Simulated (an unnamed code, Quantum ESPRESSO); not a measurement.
# Fowler-Nordheim slope, current and apparent tunnelling mass of cubic CsCaF₃ along [001]

Leakage through a wide-gap insulator at high field is commonly plotted as $\ln(J/F^2)$ against $1/F$, and a tunnelling mass is read from the slope. For a film of cubic CsCaF₃ with electrons injected along the cube axis, we ask what slope and current the band structure implies, and whether the fitted mass is the mass at the conduction edge.

## The exponent

Let the conduction edge lie an energy $\Phi$ above the Fermi level of the contact. A uniform field $F$ tilts it, so an electron at the Fermi level with zero parallel momentum is at the depth

$$\varepsilon(z)=\Phi-eFz$$

below the edge. The barrier ends at $w=\Phi/eF$. In the WKB approximation, with the factor ahead of the exponential set to one, the transmission is $\exp(-2\int_0^w\kappa\,dz)$. Since $dz=-d\varepsilon/eF$,

$$2\int_0^w\kappa\,dz=\frac{2}{eF}\int_0^\Phi\kappa(\varepsilon)\,d\varepsilon\equiv\frac{B}{F}.$$

This holds for any $\kappa(\varepsilon)$. A straight plot is therefore no evidence for a parabolic band. The parabola enters only now, through $\kappa=\sqrt{2m_c\varepsilon}/\hbar$:

$$B=\frac{2}{e}\,\frac{\sqrt{2m_c}}{\hbar}\,\frac{2}{3}\Phi^{3/2}=\frac{4\sqrt{2m_c}\,\Phi^{3/2}}{3\hbar e}.$$

## The prefactor

For a free-electron emitter at zero temperature, we take the transmission to depend only on the normal energy, which lies $u$ below the Fermi level. Summing over parallel states gives

$$J=\frac{4\pi e m_0}{h^3}\int_0^\infty u\,T(u)\,du.$$

The upper limit may be infinite because only small $u$ contributes. Expanding the exponent to first order,

$$T(u)=e^{-B/F}e^{-u/d},\qquad \frac1d=\frac{1}{F}\frac{dB}{d\Phi}=\frac{2\sqrt{2m_c\Phi}}{\hbar eF}.$$

The integral of $u\,e^{-u/d}$ is $d^2$, hence

$$J=AF^2e^{-B/F},\qquad A=\frac{e^3}{8\pi h\Phi}\frac{m_0}{m_c}.$$

If parallel momentum is instead conserved into a film of isotropic mass $m_c$, the exponent gains $\hbar^2k_\parallel^2/2m_cd$. The sum over $k_\parallel$ then yields $m_c$ in place of $m_0$, and the ratio $m_0/m_c$ drops out of $A$. That choice alone is worth a factor of about 2.

## The mass at the edge

For two coupled bands, with energy $E$ counted from the conduction edge and other bands neglected, the secular equation is $E(E+E_g)=P^2k^2$. Writing $m_c=\hbar^2E_g/2P^2$,

$$E\left(1+\frac{E}{E_g}\right)=\frac{\hbar^2k^2}{2m_c}.$$

One propagating state at $E=\delta_c$ thus fixes $m_c$.

| quantity | symbol | value | unit | origin |
| --- | --- | --- | --- | --- |
| gap between the two band edges at this parallel wavevector (an edge that the k mesh doesn't hold is placed where k² of the lightest branch passes through zero) | $E_g$ | 6.867 | eV | computed [1] |
| energy above the conduction edge of a propagating state of the lightest conduction band | $\delta_c$ | 0.1066 | eV | computed [2] |
| its wavevector along the normal, counted from the extremum at the zone centre | $k_c$ | 0.1131 | 1/Å | computed [2] |
| barrier: conduction edge above the injecting Fermi level | $\Phi$ | 3.013 | eV | chosen condition |
| field in the film | $F$ | 10 | MV/cm | chosen condition |
| smallest decay constant among the other parallel wavevectors computed, at (0.25, 0), 3.01 eV under this conduction edge | $\kappa_{other}$ | 0.520 | 1/Å | computed [2] |
| decay constant of the branch treated, same energy | $\kappa_{this}$ | 0.445 | 1/Å | computed [2] |

[1] Computed: Quantum ESPRESSO 7.5, plane-wave DFT, LDA, GBRV ultrasoft pseudopotentials.

[2] Computed: Quantum ESPRESSO 7.5, complex band structure by pwcond; plane-wave DFT, LDA, GBRV ultrasoft pseudopotentials.

Constants: $\hbar^2/2m_0$ = 3.81 eV Å²; $e$ = 1.6022×10⁻¹⁹ C; $h$ = 6.6261×10⁻³⁴ J s.

$$m_c=\frac{3.8100\times0.1131^2}{0.1066\,(1+0.1066/6.867)}=\frac{0.04874}{0.1083}=0.4502\ m_0$$

## Slope and current from the parabola

With $m_c$ in units of $m_0$, $\sqrt{2m_c}/\hbar$ becomes $\sqrt{m_c/(\hbar^2/2m_0)}$. Using 1 V/Å = 100 MV/cm,

$$B=\frac43\sqrt{\frac{0.4502}{3.8100}}\times3.013^{3/2}\times100=0.4583\times3.013^{3/2}\times100=239.7\ \text{MV/cm}.$$

The field of 10 MV/cm is 0.1 V/Å, so the triangle has the width

$$w=\frac{3.013}{10.00}\times100=30.1\ \text{Å}.$$

A thinner film would be crossed directly, through a trapezoid, and the formula would not apply.

With $\Phi$ in volts, one factor $e$ cancels in the prefactor:

$$A=\frac{(1.6022\times10^{-19})^2}{1.665\times10^{-32}\times3.013\times0.4502}=1.136\times10^{-6}\ \text{A/V}^2.$$

With the field in V/cm,

$$J=1.136\times10^{-6}\times(10^{7})^2\times e^{-23.97}=1.136\times10^{8}\times3.890\times10^{-11}=0.00442\ \text{A/cm}^2.$$

## Slope from the computed branch

The complex band structure gives $\kappa(\varepsilon)$ without assuming a parabola.

The computed evanescent branch under the conduction edge (computed: Quantum ESPRESSO 7.5, complex band structure by pwcond; plane-wave DFT, LDA, GBRV ultrasoft pseudopotentials):

| depth below the edge (eV) | κ (1/Å) |
| --- | --- |
| 0.1336 | 0.1210 |
| 0.3736 | 0.1980 |
| 0.6136 | 0.2480 |
| 0.8536 | 0.2860 |
| 1.094 | 0.3170 |
| 1.334 | 0.3430 |
| 1.574 | 0.3650 |
| 1.814 | 0.3840 |
| 2.054 | 0.4010 |
| 2.294 | 0.4150 |
| 2.534 | 0.4270 |
| 2.774 | 0.4370 |
| 3.013 | 0.4450 |

We integrate by trapezoids between the tabulated points. From the edge to the first point $\kappa$ rises as a square root, so that piece has the area $\tfrac23\times0.1210\times0.1336$. The total is $I_{ref}=0.9954$ eV/Å, and

$$B_{ref}=\frac{2I_{ref}}{e}=2\times0.9954\times100=199.1\ \text{MV/cm}.$$

A parabolic fit assumes $B\propto\sqrt m$ at known $\Phi$, so it would return

$$m_{app}=0.4502\left(\frac{199.1}{239.7}\right)^2=0.311\ m_0.$$

With the same prefactor, the current on this branch is

$$J_{ref}=1.136\times10^{8}\times e^{-199.1/10.00}=0.256\ \text{A/cm}^2.$$

| step | symbol | value | unit |
| --- | --- | --- | --- |
| conduction mass at the edge | $m_c$ | 0.4502 | m₀ |
| slope of the Fowler-Nordheim plot, with 1 V/Å = 100 MV/cm | $B$ | 239.7 | MV/cm |
| width of the triangle | $w$ | 30.1 | Å |
| prefactor, with Φ in volts | $A$ | 1.136×10⁻⁶ | A/V² |
| current density, field in V/cm | $J$ | 0.00442 | A/cm² |
| area under the computed branch | $I_{ref}$ | 0.9954 | eV/Å |
| slope from the computed branch | $B_{ref}$ | 199.1 | MV/cm |
| mass that a parabolic fit of that slope would return | $m_{app}$ | 0.311 | m₀ |

| quantity | this estimate | held against | unit | estimate less reference |
| --- | --- | --- | --- | --- |
| Fowler-Nordheim slope; reference: WKB over the computed branch | 239.7 | 199.1 (a) | MV/cm | +40.6 (+20 %) |
| current density; reference: the same prefactor with the slope of the computed branch | 0.00442 | 0.256 (a) | A/cm² | −0.252 (factor 0.017) |

(a) Full calculation, as in [2].

## Why the parabola misses

The reference is a WKB integral over a computed DFT branch, not a measurement. The parabola overstates its slope by 20 %, and the exponential turns this into a current about 60 times too small.

Most of the miss is bending of the branch by the valence band. Below the edge the two-band law reads $\varepsilon(1-\varepsilon/E_g)=\hbar^2\kappa^2/2m_c$. Expanding the square root and integrating,

$$B\simeq B_{\rm parabola}\left[1-\frac{3}{10}\frac{\Phi}{E_g}-\frac{3}{56}\left(\frac{\Phi}{E_g}\right)^2\right].$$

Here $\Phi/E_g$ is about 0.44, so the two terms lower $B$ by about 14 %. The computed branch lies 17 % below the parabola. The remaining 3 % is already present close to the edge: the first tabulated point, put into the same law, gives a mass about 5 % below $m_c$. The full calculation shows that about half of this difference comes from a mismatch of roughly 2 meV between the energy scales of the ground-state run, which gives the edge, and the complex-band run, which gives the propagating state, and the other half from bending near the edge that the two-band law misses.

The fitted mass is thus an average over the barrier, not the edge mass, and it falls further as the barrier is made higher.

The current is less certain than the slope. The prefactor, shared by both currents, is doubtful by a factor of a few, and it assumes an emitter whose states match the symmetry of this branch. Image-force lowering and the thermal tail, both omitted, would raise the current. The choice of zero parallel momentum is supported by the decay constants at the injection energy: 0.445 1/Å here, against at least 0.520 1/Å at the other parallel wavevectors computed.

## The limiting input

For the chosen barrier, the better answers within this calculation are the branch values: a slope of 199.1 MV/cm, a current of 0.256 A/cm² and a fitted mass of 0.311 $m_0$. Their accuracy is limited by the LDA gap, which is too small. The comparison cannot reveal this, because both sides share it.

Suppose the true gap were half as large again as the LDA one. In the two-band law with fixed $P$, $m_c\propto E_g$, and $B\propto\sqrt{m_c}$, so the slope would rise by about 20 %, with a few per cent more from weaker bending. Coupling to other bands would reduce the change in mass. The real slope and fitted mass are therefore probably larger than the branch values. A measured slope near the parabolic one could then reflect cancelling errors and would not prove a parabolic band.

With $B/F$ near 20, each 5 % on $B$, or 10 % on the mass, lowers the current by a factor of nearly 3. For a real electrode the barrier height, which follows from a band offset not calculated here, matters as much: since $d\ln J/d\Phi\simeq-2\kappa(\Phi)/eF$, an error of 0.1 eV changes the current by a factor of 2 to 3.

Wall times in the study that this comes from, which may hold more runs than are used here (LDA, CsCaF3, 5 atoms), on shared hosts:

| program | run | k-mesh | cutoff | hardware | wall time |
| --- | --- | --- | --- | --- | --- |
| unnamed code | SCF and transmission | 6×6×6 | 420 eV | 2 threads of AMD EPYC 9R14 (Zen 4) | 25 s |

Each time is that of one step. Some steps read the files of earlier runs, which need not all be listed here.
